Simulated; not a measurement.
# Scatterers in a linear Pb chain, part 2 of 4

Aim: how strongly do single defects scatter electrons in this chain?

DFT RPBE, plane waves, PAW; relaxation of a chain's period (the session's first sound run).

So far. Step 2 (Relaxation of atoms and period): The cell's length comes to 2.956 Å with no moment.

## Step 3: The wire at its relaxed period

This step: DFT RPBE, plane waves, PAW; channels and complex bands of a perfect chain.

At the relaxed period the Bloch states of the perfect chain are found at each energy: those that move forward count the open channels, and those that decay describe how a disturbance dies away inside the wire itself. An energy step of 0.035 eV is under the 0.039 eV that the program asks for its thermal average at 300 K.

input.yaml

```yaml
crystal:
  lattice:
    - [7.5, 0.0, 0.0]
    - [0.0, 7.5, 0.0]
    - [0.0, 0.0, 2.9559489584]
  atoms:
    - { symbol: Pb, position: [0.5, 0.5, 0.0] }
kpoints:
  mp_grid: { grid: [1, 1, 28] }
scf:
  occupations: { method: fermi_dirac, width: 0.05 }
hamiltonian:
  xc: rpbe
output:
  transmission:
    e_range: [-2, 2]
    de: 0.035
    kmesh: [1, 1]
    reduced_basis: true
    leads: [[0, 0]]
```

Launch:

```sh
dft run input.yaml --threads 4 --pin off --max-ram 8192MiB --backend cpu --events-out ev --progress --plain --runs-dir out
```

Numbers of over 12 decimals in the logs are rounded to 6 here.

Output:

```text
[...]
Crystal: 1 atoms, lattice volume = 166.272 Å³
Basis set: ecut = 420 eV, 3265 PW (Γ)
Bands: 11, of which v1, the nominal top of the filled ones, is band 7 counted from 1 (6 counted from 0)
Symmetry: 16 space group operations
[...]
k-points: 15 of 28
[...]
SCF iter   1: F=—  HF=-11920.526290 eV  |F-HF|=—  |Δ(HF+E_count)|=         —  Δρ=1.39e-3  dr2=4.54e-3  ethr=1.77e-3  ⟨swp⟩=6.3  Hψ=1145  notcnv=0
[...]
SCF iter   6: F=-11920.525085 eV  HF=-11920.525085 eV  |F-HF|=5.40e-8  |Δ(HF+E_count)|=   1.34e-6  Δρ=4.34e-6  dr2=1.98e-8  ethr=7.14e-10  ⟨swp⟩=2.7  Hψ=766  notcnv=0
SCF 1 converged in 6 iterations: F = -11920.525085 eV  dr2 = 1.98e-8
[...]
transmission: 4 of 24 steps passed
transmission: 8 of 24 steps passed
[...]
transmission: 24 of 24 steps passed
SCF converged after 6 iterations
Free energy (F): -11920.525085 eV
[...]
Internal energy: -11920.509062 eV  (E = F + TS)
E sigma→0 (E₀):  -11920.517074 eV
Entropy (-TS):   -0.016022 eV (-16.022 meV/atom)
Fermi energy:    -1.177099 eV
[...]
--- Band table (eV; the first three rows and the last of 15) ---
  k-point 0: bands = [... 3 lower, -17.9381, -17.9381, -10.6067, -1.8226, -1.8226, 1.2958, 2.8305, 4.5076]
  k-point 1: bands = [... 3 lower, -17.9431, -17.9431, -10.5854, -1.7963, -1.7963, 1.3171, 2.8519, 4.5282]
  k-point 2: bands = [... 3 lower, -17.9579, -17.9579, -10.5212, -1.7180, -1.7180, 1.3810, 2.9160, 4.5898]
  k-point 14: bands = [... 3 lower, -18.1207, -17.7126, -6.9821, -3.4929, 1.5196, 1.5196, 5.2446, 5.2446]
--- Transmission ---
  basis      : 497 plane waves across, 4 finite elements along
  points     : 1, standing for a mesh of 1 x 1
  filling    : by the input's occupations and mesh, since the crystals that have channels conduct as metals do. If one of these is a semiconductor, that mesh has misplaced its level
  energies   : 115 from -2.000000 to 1.990000 eV about the Fermi level, 0.035000 eV apart; the leads are filled to 0.000000 eV, and channels, transmission and decay are at -0.005000 eV
  crystal 0  : Pb1, at the sites [0, 0], period 2.9559 Å: whole cells are its period
    offset         : up to 0.0000 Å between an atom of the period and one for which it stands
    filled         : 4.6 meV over the level at which it is neutral
    channels       : 3.000000e0 a spin
    conductance    : 4.1323e14 S/m² at 300 K; may be off by some 0.0 % by where its bands' edges are placed, 0.0 % from the distance to neutral
```

Elapsed: 7.5 s, on 4 threads of Arm Neoverse V2, shared host; peak memory 0.41 GiB; 26 s of CPU time.

This step gave:

- energy at zero smearing: -11920.5171 eV
- channels at the energy nearest the Fermi level, one spin: 3
- conductance of the lead as this run defines it: 3.000 G₀
- band gap: 0 eV

Open channels of the lead, one spin against energy, zero at the Fermi level:

energy (eV), open channels of the lead, one spin and a bar from the least value:
```
   -2.000       1.00 
   -1.790       1.00 
   -1.615       1.00 
   -1.405       1.00 
   -1.195       1.00 
   -0.985       1.00 
   -0.810       1.00 
   -0.600       3.00 ##############################
   -0.390       3.00 ##############################
   -0.215       3.00 ##############################
   -0.005       3.00 ##############################
    0.205       3.00 ##############################
    0.415       3.00 ##############################
    0.590       3.00 ##############################
    0.800       3.00 ##############################
    1.010       3.00 ##############################
    1.185       3.00 ##############################
    1.395       3.00 ##############################
    1.605       3.00 ##############################
    1.815       3.00 ##############################
```

The slowest values at each energy, most degenerate partners merged, listed up to 1.5 1/Å. Table of Im kz of the slowest decaying states by energy, zero at the Fermi level:

```
energy (eV)  decay 1 (Å⁻¹)  decay 2 (Å⁻¹)  decay 3 (Å⁻¹)  decay 4 (Å⁻¹)
     -2.000          0.529           1.10           1.27           1.36
     -1.790          0.488           1.07           1.25           1.34
     -1.615          0.451           1.05           1.23           1.33
     -1.405          0.401           1.02           1.21           1.31
     -1.195          0.343          0.997           1.18           1.29
     -0.985          0.271          0.968           1.16           1.27
     -0.810          0.189          0.943           1.14           1.26
     -0.600          0.912           1.11           1.24           1.33
     -0.390          0.880           1.09           1.22           1.31
     -0.215          0.853           1.07           1.20           1.29
     -0.005          0.819           1.04           1.18           1.26
      0.205          0.783           1.01           1.16           1.24
      0.415          0.746          0.984           1.14           1.22
      0.590          0.713          0.960           1.12           1.20
      0.800          0.672          0.930           1.10           1.17
      1.010          0.629          0.899           1.08           1.15
      1.185          0.590          0.873           1.06           1.12
      1.395          0.540          0.839           1.04           1.10
      1.605          0.484          0.805           1.01           1.07
      1.815          0.421          0.769          0.990           1.04
```

By hand: the program gives 4.1323 × 10^14 S/m² over the cell's cross-section of 56.25 Å² = 5.625 × 10^-19 m², so one cell conducts 2.324 × 10^-4 S. Divided by G0 = 2e²/h = 7.748 × 10^-5 S this is 3.00 G0, a resistance of 4.30 kΩ.

At the computed energy nearest the Fermi level there are 3 channels a spin, and the thermal average gives 3.00 G₀.

## Step 4: Relaxation of the scattering region

This step: DFT RPBE, plane waves, PAW; relaxation of a junction in a chain, ends held.

System of this step: linear Pb chain, one Pb replaced by Li. The cell holds 12 atoms: 11 Pb and 1 Li. Its edges and angles: a = 7.500 Å, b = 7.500 Å, c = 35.147 Å, α = 90.0°, β = 90.0°, γ = 90.0°. Regions: held atoms, 8 atoms (8 Pb); free atoms, 4 atoms (3 Pb and 1 Li). Vacuum lies along a and b. The structure's axis is c.

4 atoms at the defect are free to relax, while 8 stay where the perfect chain has them, so that the ends still repeat as a lead.

input.yaml

```yaml
crystal:
  lattice:
    - [7.5, 0.0, 0.0]
    - [0.0, 7.5, 0.0]
    - [0.0, 0.0, 35.147387501]
  atoms:
    - { symbol: Pb, position: [0.5, 0.5, 0.0] }
    - { symbol: Pb, position: [0.5, 0.5, 0.084101527] }
    - { symbol: Pb, position: [0.5, 0.5, 0.168203054] }
    - { symbol: Pb, position: [0.5, 0.5, 0.252304581] }
    - { symbol: Pb, position: [0.5, 0.5, 0.336406108] }
    - { symbol: Pb, position: [0.5, 0.5, 0.420507635] }
    - { symbol: Li, position: [0.5, 0.5, 0.5] }
    - { symbol: Pb, position: [0.5, 0.5, 0.579492365] }
    - { symbol: Pb, position: [0.5, 0.5, 0.663593892] }
    - { symbol: Pb, position: [0.5, 0.5, 0.747695419] }
    - { symbol: Pb, position: [0.5, 0.5, 0.831796946] }
    - { symbol: Pb, position: [0.5, 0.5, 0.915898473] }
kpoints:
  mp_grid: { grid: [1, 1, 2] }
scf:
  occupations: { method: fermi_dirac, width: 0.05 }
hamiltonian:
  xc: rpbe
relax:
  constraints: [{ sites: [0, 1, 2, 3, 8, 9, 10, 11] }]
  f_tol: 0.03
  max_steps: 40
```

Output:

```text
Warning: crystal.symmetry: narrowed to the stabiliser of the relax constraints — unitary ops 16 → 8; lowered at sites 4, 8 (the operations that carried what is held of a site onto what its image site leaves free; the constrained walk keeps no symmetry that its constraints do not admit)
[...]
Crystal: 12 atoms, lattice volume = 1977.041 Å³
Basis set: ecut = 420 eV, 38669 PW (Γ), exchange–correlation on 108×108×480 points (8 copies of the dense FFT grid, shifted against one another)
Bands: 95, of which v1, the nominal top of the filled ones, is band 79 counted from 1 (78 counted from 0)
Symmetry: 8 space group operations
k-points: 2
[...]
SCF iter   1: F=—  HF=-131330.521381 eV  |F-HF|=—  |Δ(HF+E_count)|=         —  Δρ=2.01e-3  dr2=9.62e-1  ethr=1.77e-3  ⟨swp⟩=7.0  Hψ=869  notcnv=0
[...]
SCF iter   7: F=-131330.457481 eV  HF=-131330.457486 eV  |F-HF|=5.49e-6  |Δ(HF+E_count)|=   6.68e-6  Δρ=1.39e-5  dr2=1.16e-5  ethr=1.43e-8  ⟨swp⟩=5.5  Hψ=689  notcnv=0
SCF 1 converged in 7 iterations: F = -131330.457481 eV  dr2 = 1.16e-5
[...]
relax step   1: F+E_penalty+E_count = -131330.45748073 eV  Δ(F+E_penalty+E_count) = +0.000e0 eV  max|allowed force component| = 7.696e-1 eV/Å  Δτ_max = 0.0000 Å  (7 SCF iters, dr2 threshold 2.25e-5 eV, accepted)
[...]
SCF iter   6: F=-131330.561886 eV  HF=-131330.561885 eV  |F-HF|=8.67e-7  |Δ(HF+E_count)|=   4.20e-6  Δρ=1.59e-5  dr2=9.00e-6  ethr=2.36e-8  ⟨swp⟩=4.0  Hψ=868  notcnv=0
SCF 2 converged in 6 iterations: F = -131330.561886 eV  dr2 = 9.00e-6
relax step   2: F+E_penalty+E_count = -131330.56188599 eV  Δ(F+E_penalty+E_count) = -1.044e-1 eV  max|allowed force component| = 1.736e-1 eV/Å  Δτ_max = 0.1539 Å  (6 SCF iters, dr2 threshold 3.70e-5 eV, accepted)
SCF iter   1: F=—  HF=-131330.566434 eV  |F-HF|=—  |Δ(HF+E_count)|=         —  Δρ=3.14e-4  dr2=3.21e-2  ethr=8.96e-5  ⟨swp⟩=3.0  Hψ=426  notcnv=0  defer=6
[...]
SCF iter   6: F=-131330.565017 eV  HF=-131330.565017 eV  |F-HF|=1.19e-7  |Δ(HF+E_count)|=   3.64e-7  Δρ=3.06e-6  dr2=4.46e-7  ethr=1.20e-9  ⟨swp⟩=5.5  Hψ=702  notcnv=0
SCF 3 converged in 6 iterations: F = -131330.565017 eV  dr2 = 4.46e-7
relax step   3: F+E_penalty+E_count = -131330.56501669 eV  Δ(F+E_penalty+E_count) = -3.131e-3 eV  max|allowed force component| = 2.290e-2 eV/Å  Δτ_max = 0.0229 Å  (6 SCF iters, dr2 threshold 1.88e-6 eV, accepted)
[...]
SCF iter   3: F=-131330.565017 eV  HF=-131330.565017 eV  |F-HF|=5.33e-9  |Δ(HF+E_count)|=   1.91e-8  Δρ=9.39e-7  dr2=3.83e-8  ethr=6.37e-11  ⟨swp⟩=3.5  Hψ=727  notcnv=0
SCF 4 converged in 3 iterations: F = -131330.565017 eV  dr2 = 3.83e-8
relax step   4: F+E_penalty+E_count = -131330.56501694 eV  Δ(F+E_penalty+E_count) = -2.563e-7 eV  max|allowed force component| = 2.295e-2 eV/Å  Δτ_max = 0.0000 Å  (3 SCF iters, accepted)
SCF converged after 3 iterations
Free energy (F): -131330.565017 eV
[...]
Internal energy: -131330.419419 eV  (E = F + TS)
E sigma→0 (E₀):  -131330.492218 eV
Entropy (-TS):   -0.145598 eV (-12.133 meV/atom)
Fermi energy:    -1.264113 eV
[...]
--- Forces (eV/Å), atoms counted from 1 ---
  atom   1  Pb     0.00000000     0.00000000    -0.00345514
  atom   2  Pb    -0.00000000     0.00000000     0.19267436
  atom   3  Pb    -0.00000000     0.00000000    -0.32940743
  atom   4  Pb     0.00000000     0.00000000     0.21426010
  atom   5  Pb     0.00000000     0.00000000     0.01633196
  atom   6  Pb    -0.00000000     0.00000000    -0.02295301
  atom   7  Li    -0.00000000     0.00000000     0.00063722
  atom   8  Pb     0.00000000     0.00000000     0.01917833
  atom   9  Pb    -0.00000000     0.00000000    -0.08486487
  atom  10  Pb    -0.00000000     0.00000000    -0.15585013
  atom  11  Pb     0.00000000     0.00000000     0.34173511
  atom  12  Pb     0.00000000     0.00000000    -0.18829333
  max |Σ_I F_I| component: 6.83e-6 eV/Å
--- Relaxed structure (4 steps of the walk, 4 accepted, 0 SCFs on fresh bases) ---
  F+E_penalty+E_count = -131330.56501694 eV   max|allowed force component| = 2.295e-2 eV/Å
  atoms:
    - { symbol: Pb, position: [0.5, 0.5, 0.0] }
    - { symbol: Pb, position: [0.5, 0.5, 0.084101527] }
    - { symbol: Pb, position: [0.5, 0.5, 0.168203054] }
    - { symbol: Pb, position: [0.5, 0.5, 0.252304581] }
    - { symbol: Pb, position: [0.5, 0.5, 0.337082] }
    - { symbol: Pb, position: [0.5, 0.5, 0.417490] }
    - { symbol: Li, position: [0.5, 0.5, 0.500311] }
    - { symbol: Pb, position: [0.5, 0.5, 0.583219] }
    - { symbol: Pb, position: [0.5, 0.5, 0.663593892] }
    - { symbol: Pb, position: [0.5, 0.5, 0.747695] }
    - { symbol: Pb, position: [0.5, 0.5, 0.831797] }
    - { symbol: Pb, position: [0.5, 0.5, 0.915898] }
```

It took 19 s on 4 threads; peak memory 2.3 GiB; 72 s of CPU time.

Step by step:

```
step  energy less that of the first step (eV)  largest force component (eV/Å)
   1                                   0.0000                          0.7696
   2                                  -0.1044                          0.1736
   3                                  -0.1075                          0.0229
   4                                  -0.1075                          0.0230
```

The atoms that moved most (Å):

```
atom     dx     dy      dz  length
 Pb8  0.000  0.000   0.131   0.131
 Pb6  0.000  0.000  -0.106   0.106
 Pb5  0.000  0.000   0.024   0.024
 Li7  0.000  0.000   0.011   0.011
```

Final coordinates:

```cif
data_structure
_symmetry_space_group_name_H-M 'P 1'
_symmetry_Int_Tables_number 1
_cell_length_a 7.5000
_cell_length_b 7.5000
_cell_length_c 35.1474
_cell_angle_alpha 90.000
_cell_angle_beta 90.000
_cell_angle_gamma 90.000
_cell_volume 1977.04
loop_
_atom_site_label
_atom_site_type_symbol
_atom_site_fract_x
_atom_site_fract_y
_atom_site_fract_z
_atom_site_occupancy
Pb1 Pb 0.50000 0.50000 0.00000 1
Pb2 Pb 0.50000 0.50000 0.08410 1
Pb3 Pb 0.50000 0.50000 0.16820 1
Pb4 Pb 0.50000 0.50000 0.25230 1
Pb5 Pb 0.50000 0.50000 0.33708 1
Pb6 Pb 0.50000 0.50000 0.41749 1
Li7 Li 0.50000 0.50000 0.50031 1
Pb8 Pb 0.50000 0.50000 0.58322 1
Pb9 Pb 0.50000 0.50000 0.66359 1
Pb10 Pb 0.50000 0.50000 0.74770 1
Pb11 Pb 0.50000 0.50000 0.83180 1
Pb12 Pb 0.50000 0.50000 0.91590 1
```

This step gave:

| Property | Result |
| --- | --- |
| energy at zero smearing | -131330.4922 eV |

The largest force component on a free atom ends at 0.023 eV/Å, under the limit of 0.03. Li ends nearest to Pb at 2.91 Å and Pb at 2.91 Å.

[end of part 2 of 4]

[Logs are printed without paths, hosts, clocks, repeated set-up lines and the standing remarks that a program may print on its own settings, such as how far it seeks lower states.]

[Hosts, paths, dates, database ids (printed as entryN), source tags and the programs' standing remarks are cut or masked in the printed files.]
